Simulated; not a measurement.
**W2C monolayer under uniaxial strain along the armchair direction, normal to a, with the width clamped**

Wanted: the shifts of the zone-centre modes of W2C monolayer with strain.

Main program and level: unnamed code; DFT PBE, scalar-relativistic, plane waves, PAW; PAW set soft_1.

Report form: the programs' logs are mostly left out.

## (1) The starting structure

The cell holds 3 atoms: 1 C and 2 W. Its edges and angles: a = 2.900 Å, b = 2.900 Å, c = 28.600 Å, α = 90.0°, β = 90.0°, γ = 120.0°. Vacuum lies along c. The height across the vacuum is the one that the program set for its solve, not the one typed.

## (2) A rough relaxation first

The start is far from rest, so a relaxation with loose tolerances brings it close first. The program lengthens the typed cell of 20.0 Å along the normal to 28.6 Å, as its cut-off of the electrostatics needs, and moves no atom.

input.yaml

```yaml
crystal:
  lattice:
    - [2.9, 0.0, 0.0]
    - [-1.45, 2.51147, 0.0]
    - [0.0, 0.0, 20.0]
  atoms:
    - { symbol: C, position: [0.0, 0.0, 0.5] }
    - { symbol: W, position: [0.333333, 0.666667, 0.56] }
    - { symbol: W, position: [0.666667, 0.333333, 0.44] }
  periodic: [true, true, false]
kpoints:
  mp_grid: { grid: [9, 9, 1] }
hamiltonian:
  xc: pbe
  pseudopotentials: { kind: paw, paw: { folder: soft_1 } }
scf:
  occupations: { method: gaussian, width: 0.1 }
output:
  forces: true
  stress: true
  eigenvalues: true
relax:
  adjacent_minimum: "off"
  f_tol: 0.05
  max_steps: 80
  cell: { stress_2d_tol: 0.02 }
```

The run is started by

```console
> dft run input.yaml --threads 4 --pin off --max-ram 16384MiB --backend cpu --events-out ev --progress --plain --runs-dir out
```

Run time: 13 s. Hardware: 4 threads of Arm Neoverse V2, shared host; peak memory 0.47 GiB.

Relaxation path:

```csv
step,energy less that of the first step (eV),largest force component (eV/Å),volume (Å³)
1,0.0000,1.4053,208.30
2,-0.0969,0.2490,218.72
3,-0.1108,0.2106,215.36
4,-0.1339,0.8797,202.83
5,-0.1566,0.4684,206.48
6,-0.1765,0.3425,204.56
7,0.3718,2.0833,188.32
8,-0.1836,0.0756,203.70
9,-0.1839,0.0026,203.56
10,-0.1839,0.0009,203.73
11,-0.1839,0.0014,203.69
12*,-0.1831,0.0013,203.69
```

Relaxation steps marked * repeat the geometry before them on a plane-wave basis chosen anew for their cell, so energy and pressure can jump there. Relaxation step 7 was tried and not accepted.

The run keeps the 12 symmetry operations that it works with, so distortions that break them were not tested.

```csv
cell as run,before,after,change
a (Å),2.900,2.868,-1.1 %
b (Å),2.900,2.868,-1.1 %
```

The atoms that moved most (Å, along periodic axes as changes of fractional coordinates times the final cell, across vacuum about the mean position):

```csv
atom,dx,dy,dz,length
W3,0.000,0.000,-0.134,0.134
W2,0.000,0.000,0.134,0.134
```

Final coordinates:

```xyz
3
Lattice="2.8677 0.0000 0.0000 -1.4338 2.4835 0.0000 0.0000 0.0000 28.6000" Properties=species:S:1:pos:R:3
C     0.0000    0.0000   10.0000
W     0.0000    1.6557   11.3339
W     1.4338    0.8278    8.6661
```

This step gave:

- gap on the k-mesh: 0 eV
- area per atom: 2.374 Å²

The relaxation ends with a largest force component of 0.0013 eV/Å.

## (3) Relaxation

Harmonic phonons are second derivatives at a point where the forces vanish, and they are wanted at zero stress, so atoms and cell are relaxed first.

input.yaml

```yaml
crystal:
  lattice:
    - [2.8676834885, 0.0, 0.0]
    - [-1.4338417442, 2.483486751, 0.0]
    - [0.0, 0.0, 28.6]
  atoms:
    - { symbol: C, position: [0.0, 0.0, 0.3496503497] }
    - { symbol: W, position: [0.3333333333, 0.6666666667, 0.3962911893] }
    - { symbol: W, position: [0.6666666667, 0.3333333333, 0.30300951] }
  periodic: [true, true, false]
kpoints:
  mp_grid: { grid: [18, 18, 1] }
hamiltonian:
  xc: pbe
  pseudopotentials: { kind: paw, paw: { folder: soft_1 } }
scf:
  occupations: { method: gaussian, width: 0.1 }
output:
  forces: true
  stress: true
  eigenvalues: true
  write_density: true
  write_potential: true
  elf: true
  volumetric_format: npy
relax:
  adjacent_minimum: "off"
  f_tol: 0.005
  max_steps: 80
  cell: { stress_2d_tol: 0.02 }
```

It took 14 s on 4 threads; peak memory 0.55 GiB.

Relaxation path:

```csv
step,energy less that of the first step (eV),largest force component (eV/Å),volume (Å³)
1,0.0000,0.0998,203.69
2,-0.0012,0.0440,205.05
3,-0.0010,0.0789,204.61
4,-0.0014,0.0006,204.86
5*,-0.0016,0.0007,204.86
```

Relaxation steps marked * repeat the geometry before them on a plane-wave basis chosen anew for their cell, so energy and pressure can jump there. Relaxation step 3 was tried and not accepted.

The run keeps the 12 symmetry operations that it works with, so distortions that break them were not tested.

```csv
cell as run,before,after,change
a (Å),2.868,2.876,+0.3 %
b (Å),2.868,2.876,+0.3 %
```

The atoms that moved most (Å, along periodic axes as changes of fractional coordinates times the final cell, across vacuum about the mean position):

```csv
atom,dx,dy,dz,length
W3,0.000,0.000,0.012,0.012
W2,0.000,0.000,-0.012,0.012
```

The relaxed structure:

```cif
data_structure
_symmetry_space_group_name_H-M 'P 1'
_symmetry_Int_Tables_number 1
_cell_length_a 2.8759
_cell_length_b 2.8759
_cell_length_c 28.6000
_cell_angle_alpha 90.000
_cell_angle_beta 90.000
_cell_angle_gamma 120.000
_cell_volume 204.86
loop_
_atom_site_label
_atom_site_type_symbol
_atom_site_fract_x
_atom_site_fract_y
_atom_site_fract_z
_atom_site_occupancy
C1 C 0.00000 0.00000 0.34965 1
W2 W 0.33333 0.66667 0.39586 1
W3 W 0.66667 0.33333 0.30344 1
```

Numbers from this step:

```yaml
area_per_atom: 2.388 Å²
```

ELF in the ac plane at fractional y = 0.000, with atoms of C within 0.2 Å of it. It is the smooth field of the valence electrons, not physical close to the nuclei.

Ten even steps from '0' (0.00) to '9' (0.73), each cell a mean:
```
000000000000000
000000000000000
000000000000000
000000000000000
000000000000000
000000000000000
000000000000000
000000000000000
000000000000000
000000000000000
000000000000000
000000000000000
443321111112334
998653322335689
765433444433456
458996422469985
776433444433467
998653322335689
444322111122344
000000000000000
000000000000000
000000000000000
000000000000000
000000000000000
```
Columns run along a (2.9 Å), rows up along c (28.6 Å). Atoms in or near the plane, at fractional coordinates: C at (0.00, 0.35).

Valence density in the ac plane at fractional y = 0.000, with atoms of C within 0.2 Å of it. It is the smooth field of the valence electrons, not physical close to the nuclei.

Ten steps, logarithmic in the rise over the least value, from '0' (0.0 e/Å³) to '9' (1.6 e/Å³), each cell a mean:
```
000000000000000
000000000000000
000000000000000
000000000000000
000000000000000
000000000000000
000000000000000
000000000000000
000000000000000
000000000000000
000000000000000
000000000000000
111111111111111
455555555555555
777778899887777
999987766778999
777778899887777
555555666655555
111111111111111
000000000000000
000000000000000
000000000000000
000000000000000
000000000000000
```
Columns run along a (2.9 Å), rows up along c (28.6 Å). Atoms in or near the plane, at fractional coordinates: C at (0.00, 0.35).

Electrostatic potential energy in the ac plane at fractional y = 0.000, with atoms of C within 0.2 Å of it. With pseudopotentials it is smooth inside the atoms' cores, unlike the true potential.

Values in eV, 24 rows by 15 columns, each cell a mean:
```
  0   0   0   0   0   0   0   0   0   0   0   0   0   0   0
  0   0   0   0   0   0   0   0   0   0   0   0   0   0   0
  0   0   0   0   0   0   0   0   0   0   0   0   0   0   0
  0   0   0   0   0   0   0   0   0   0   0   0   0   0   0
  0   0   0   0   0   0   0   0   0   0   0   0   0   0   0
  0   0   0   0   0   0   0   0   0   0   0   0   0   0   0
  0   0   0   0   0   0   0   0   0   0   0   0   0   0   0
  0   0   0   0   0   0   0   0   0   0   0   0   0   0   0
  0   0   0   0   0   0   0   0   0   0   0   0   0   0   0
  0   0   0   0   0   0   0   0   0   0   0   0   0   0   0
  0   0   0   0   0   0   0   0   0   0   0   0   0   0   0
  0   0   0   0   0   0   0   0   0   0   0   0   0   0   0
  0   0   0   0   0   0   0  -1  -1   0   0   0   0   0   0
 -1  -1  -2  -3  -4  -6  -7  -8  -8  -7  -6  -4  -3  -2  -1
 -8  -8  -8 -10 -14 -19 -24 -25 -25 -24 -19 -14 -10  -8  -8
-26 -26 -25 -22 -12  -9  -9  -9  -9  -9  -9 -12 -22 -25 -26
 -9  -9  -9 -10 -14 -19 -23 -24 -24 -23 -19 -14 -10  -9  -9
 -1  -2  -2  -3  -5  -7  -8  -9  -9  -8  -7  -5  -3  -2  -2
  0   0   0   0   0   0  -1  -1  -1  -1   0   0   0   0   0
  0   0   0   0   0   0   0   0   0   0   0   0   0   0   0
  0   0   0   0   0   0   0   0   0   0   0   0   0   0   0
  0   0   0   0   0   0   0   0   0   0   0   0   0   0   0
  0   0   0   0   0   0   0   0   0   0   0   0   0   0   0
  0   0   0   0   0   0   0   0   0   0   0   0   0   0   0
```
Columns run along a (2.9 Å; values clipped at the 3rd and 97th percentile), rows up along c (28.6 Å). Atoms in or near the plane, at fractional coordinates: C at (0.00, 0.35).

## (4) Tight relaxation

Phonons need small forces and stress, so the relaxation is finished with tight tolerances on 18×18×1 k points.

input.yaml, the sections that differ from step 3:

```yaml
crystal:
  lattice:
    - [2.8759148735, 0.0, 0.0]
    - [-1.4379574367, 2.4906153396, 0.0]
    - [0.0, 0.0, 28.6]
  atoms:
    - { symbol: C, position: [0.0, 0.0, 0.3496503497] }
    - { symbol: W, position: [0.3333333333, 0.6666666667, 0.3958610349] }
    - { symbol: W, position: [0.6666666667, 0.3333333333, 0.3034396644] }
  periodic: [true, true, false]
scf:
  occupations: { method: methfessel_paxton, width: 0.2 }
relax:
  adjacent_minimum: "off"
  f_tol: 0.001
  max_steps: 60
  cell: { stress_2d_tol: 0.002 }
# kpoints, hamiltonian, output: as in step 3
```

It took 14 s on 4 threads; peak memory 0.55 GiB.

Little changed from the start: no atom moved by 0.005 Å and no cell edge by 0.1 %.

This step gave:

- area per atom: 2.384 Å²

ELF in the ac plane at fractional y = 0.000, with atoms of C within 0.2 Å of it. It is the smooth field of the valence electrons, not physical close to the nuclei.

Ten even steps from '_' (0.00) to '@' (0.73), each cell a mean:
```
______________________________
______________________________
______________________________
______________________________
______________________________
______________________________
______________________________
______________________________
______________________________
______________________________
______________________________
______________________________
====----::............::----==
@@@@%%**++----::::----++**%%@@
##**++==----========----==++**
==++%%@@@@**==::::==**@@@@%%++
####**==----========----==**##
@@@@%%**++----::::----++**%%@@
======--::::........::::--====
______________________________
______________________________
______________________________
______________________________
______________________________
```
Columns run along a (2.9 Å), rows up along c (28.6 Å). Atoms in or near the plane, at fractional coordinates: C at (0.00, 0.35).

Valence density in the ac plane at fractional y = 0.000, with atoms of C within 0.2 Å of it. It is the smooth field of the valence electrons, not physical close to the nuclei.

Values in e/Å³, 24 rows by 15 columns, each cell a mean:
```
0.0 0.0 0.0 0.0 0.0 0.0 0.0 0.0 0.0 0.0 0.0 0.0 0.0 0.0 0.0
0.0 0.0 0.0 0.0 0.0 0.0 0.0 0.0 0.0 0.0 0.0 0.0 0.0 0.0 0.0
0.0 0.0 0.0 0.0 0.0 0.0 0.0 0.0 0.0 0.0 0.0 0.0 0.0 0.0 0.0
0.0 0.0 0.0 0.0 0.0 0.0 0.0 0.0 0.0 0.0 0.0 0.0 0.0 0.0 0.0
0.0 0.0 0.0 0.0 0.0 0.0 0.0 0.0 0.0 0.0 0.0 0.0 0.0 0.0 0.0
0.0 0.0 0.0 0.0 0.0 0.0 0.0 0.0 0.0 0.0 0.0 0.0 0.0 0.0 0.0
0.0 0.0 0.0 0.0 0.0 0.0 0.0 0.0 0.0 0.0 0.0 0.0 0.0 0.0 0.0
0.0 0.0 0.0 0.0 0.0 0.0 0.0 0.0 0.0 0.0 0.0 0.0 0.0 0.0 0.0
0.0 0.0 0.0 0.0 0.0 0.0 0.0 0.0 0.0 0.0 0.0 0.0 0.0 0.0 0.0
0.0 0.0 0.0 0.0 0.0 0.0 0.0 0.0 0.0 0.0 0.0 0.0 0.0 0.0 0.0
0.0 0.0 0.0 0.0 0.0 0.0 0.0 0.0 0.0 0.0 0.0 0.0 0.0 0.0 0.0
0.0 0.0 0.0 0.0 0.0 0.0 0.0 0.0 0.0 0.0 0.0 0.0 0.0 0.0 0.0
0.0 0.0 0.0 0.0 0.0 0.0 0.0 0.0 0.0 0.0 0.0 0.0 0.0 0.0 0.0
0.1 0.1 0.1 0.2 0.2 0.2 0.2 0.2 0.2 0.2 0.2 0.2 0.2 0.1 0.1
0.5 0.5 0.5 0.5 0.5 0.7 0.9 1.0 1.0 0.9 0.7 0.5 0.5 0.5 0.5
1.6 1.6 1.4 1.1 0.7 0.5 0.4 0.3 0.3 0.4 0.5 0.7 1.1 1.4 1.6
0.5 0.5 0.5 0.5 0.5 0.7 0.9 1.0 1.0 0.9 0.7 0.5 0.5 0.5 0.5
0.2 0.2 0.2 0.2 0.2 0.2 0.2 0.3 0.3 0.2 0.2 0.2 0.2 0.2 0.2
0.0 0.0 0.0 0.0 0.0 0.0 0.0 0.0 0.0 0.0 0.0 0.0 0.0 0.0 0.0
0.0 0.0 0.0 0.0 0.0 0.0 0.0 0.0 0.0 0.0 0.0 0.0 0.0 0.0 0.0
0.0 0.0 0.0 0.0 0.0 0.0 0.0 0.0 0.0 0.0 0.0 0.0 0.0 0.0 0.0
0.0 0.0 0.0 0.0 0.0 0.0 0.0 0.0 0.0 0.0 0.0 0.0 0.0 0.0 0.0
0.0 0.0 0.0 0.0 0.0 0.0 0.0 0.0 0.0 0.0 0.0 0.0 0.0 0.0 0.0
0.0 0.0 0.0 0.0 0.0 0.0 0.0 0.0 0.0 0.0 0.0 0.0 0.0 0.0 0.0
```
Columns run along a (2.9 Å), rows up along c (28.6 Å). Atoms in or near the plane, at fractional coordinates: C at (0.00, 0.35).

Electrostatic potential energy in the ac plane at fractional y = 0.000, with atoms of C within 0.2 Å of it. With pseudopotentials it is smooth inside the atoms' cores, unlike the true potential.

Ten even steps from '0' (-26 eV) to '9' (0 eV), each cell a mean:
```
999999999999999
999999999999999
999999999999999
999999999999999
999999999999999
999999999999999
999999999999999
999999999999999
999999999999999
999999999999999
999999999999999
999999999999999
999999999999999
999887766778899
776642100124667
000156666665100
666642100124666
999887666678899
999999999999999
999999999999999
999999999999999
999999999999999
999999999999999
999999999999999
```
Columns run along a (2.9 Å; values clipped at the 3rd and 97th percentile), rows up along c (28.6 Å). Atoms in or near the plane, at fractional coordinates: C at (0.00, 0.35).

The largest force component left is 0.010 meV/Å, within the tolerances set.

## (5) Modes at rest

Phonons follow from the second derivative of the energy, found here by linear response.

The modes at rest are the reference of the series.

input.yaml, the sections that differ from step 4:

```yaml
crystal:
  lattice:
    - [2.8739283236, 0.0, 0.0]
    - [-1.4369641618, 2.4888949369, 0.0]
    - [0.0, 0.0, 28.6]
  atoms:
    - { symbol: C, position: [0.0, 0.0, 0.3496503497] }
    - { symbol: W, position: [0.3333333333, 0.6666666667, 0.395965656] }
    - { symbol: W, position: [0.6666666667, 0.3333333333, 0.3033350434] }
  periodic: [true, true, false]
output:
  eigenvalues: true
phonons:
  method: dfpt
# kpoints, hamiltonian, scf: as in step 4
# relax: removed
```

It took 73 s on 4 threads; peak memory 1.4 GiB.

This step gave:

* sum-rule residual before enforcement: 4.50e-5 eV/Å²
* point group: -3m
* highest optical mode at the zone centre (no LO-TO term): 713.2 cm⁻¹
* lowest optical zone-centre mode: 93.6 cm⁻¹

Patterns of degenerate modes are one choice out of their space. Modes at Γ, with each element's share of the kinetic energy:

```csv
mode,frequency (cm⁻¹),symmetry,C %,W %
1,0.0,acoustic,3,97
2,0.0,acoustic,3,97
3,0.0,acoustic,3,97
4,93.6,Eg,0,100
5,93.6,Eg,0,100
6,157.3,A1g,0,100
7,579.3,Eu,97,3
8,579.3,Eu,97,3
9,713.2,A2u,97,3
```

Displacements in mode 5 (93.6 cm⁻¹), the largest set to 1:
```
C1   0.00  0.00  0.00
W2   1.00 -0.01  0.00
W3  -1.00  0.01  0.00
```

Displacements in mode 9 (713.2 cm⁻¹), the largest set to 1:
```
C1   0.00  0.00  1.00
W2   0.00  0.00 -0.03
W3   0.00  0.00 -0.03
```

Before it was imposed, the acoustic sum rule was missed by 4.5e-5 eV/Å². Small misses are needed for a sound result but don't prove that mesh and cutoff are converged. The lowest optical mode is real, 93.6 cm⁻¹.

## (6) Relaxation of a member: uniaxial strain of +5 % along the armchair direction, normal to a, with the width clamped

The cell takes a uniaxial strain of +5 % along the armchair direction, normal to a, with the width clamped. The cell is held, and the atoms relax in it.

input.yaml, the sections that differ from step 5:

```yaml
crystal:
  lattice:
    - [2.8739283236, 0.0, 0.0]
    - [-1.4369641618, 2.6133396839, 0.0]
    - [0.0, 0.0, 28.6]
  atoms:
    - { symbol: C, position: [0.0, 0.0, 0.3496503497] }
    - { symbol: W, position: [0.3262808402, 0.6525616804, 0.3939772525] }
    - { symbol: W, position: [0.6737191598, 0.3474383196, 0.3053234469] }
  periodic: [true, true, false]
output:
  forces: true
  stress: true
  eigenvalues: true
relax:
  adjacent_minimum: "off"
  f_tol: 0.001
  max_steps: 60
# kpoints, hamiltonian, scf: as in step 5
# phonons: removed
```

The job ended after 28 s (4 threads; peak memory 0.67 GiB).

Step by step:

```csv
step,energy less that of the first step (eV),largest force component (eV/Å)
1,0.0000,0.1921
2,-0.0029,0.0469
3,-0.0030,0.0050
4,-0.0030,0.0016
5,-0.0030,0.0000
```

The run keeps the 4 symmetry operations that it works with, so distortions that break them were not tested.

The atoms that moved most (Å):

```csv
atom,dx,dy,dz,length
W3,0.000,0.003,0.015,0.015
W2,0.000,-0.003,-0.015,0.015
```

Final coordinates:

```
C W
1.0
     2.87393    0.00000    0.00000
    -1.43696    2.61334    0.00000
     0.00000    0.00000   28.60000
C W
1 2
Direct
  0.00000 0.00000 0.34965
  0.32580 0.65159 0.39344
  0.67420 0.34841 0.30586
```

Numbers from this step:

| Item | Value |
| --- | --- |
| area per atom | 2.504 Å² |

The largest force component left is 0.029 meV/Å.

## (7) Zone-centre modes of the member: uniaxial strain of +5 % along the armchair direction, normal to a, with the width clamped

The zone-centre modes follow for uniaxial strain of +5 % along the armchair direction, normal to a, with the width clamped.

input.yaml, the sections that differ from step 6:

```yaml
crystal:
  lattice:
    - [2.8739283236, 0.0, 0.0]
    - [-1.4369641618, 2.6133396839, 0.0]
    - [0.0, 0.0, 28.6]
  atoms:
    - { symbol: C, position: [0.0, 0.0, 0.3496503497] }
    - { symbol: W, position: [0.3257958609, 0.6515917217, 0.3934439814] }
    - { symbol: W, position: [0.6742041391, 0.3484082783, 0.305856718] }
  periodic: [true, true, false]
output:
  eigenvalues: true
phonons:
  method: dfpt
# kpoints, hamiltonian, scf: as in step 6
# relax: removed
```

It took 1.7 min on 4 threads; peak memory 1.5 GiB.

Numbers from this step:

- sum-rule residual before enforcement: 3.00e-5 eV/Å²
- point group: 2/m
- highest optical mode at the zone centre (no LO-TO term): 691.4 cm⁻¹
- lowest optical zone-centre mode: 85.74 cm⁻¹

Patterns of degenerate modes are one choice out of their space. The modes at Γ (shares of kinetic energy by element, %):

```csv
mode,frequency (cm⁻¹),symmetry,C %,W %
1,0.0,acoustic,3,97
2,0.0,acoustic,3,97
3,0.0,acoustic,3,97
4,85.7,Ag,0,100
5,104.9,Bg,0,100
6,138.9,Ag,0,100
7,611.5,Bu,97,3
8,618.1,Au,97,3
9,691.4,Bu,97,3
```

The lowest optical mode is real, 85.7 cm⁻¹, and the highest lies at 691.4 cm⁻¹.

Between step 5 and this run (strain 5 %) the value for the highest optical mode at the zone centre (no LO-TO term) moves from 713 cm⁻¹ to 691 cm⁻¹ (-3 %).

[end of part 1 of 2]

[Logs are printed without paths, hosts, clocks, repeated set-up lines and the standing remarks that a program may print on its own settings, such as how far it seeks lower states.]

[Hosts, paths, dates, database ids (printed as entryN), source tags and the programs' standing remarks are cut or masked in the printed files.]
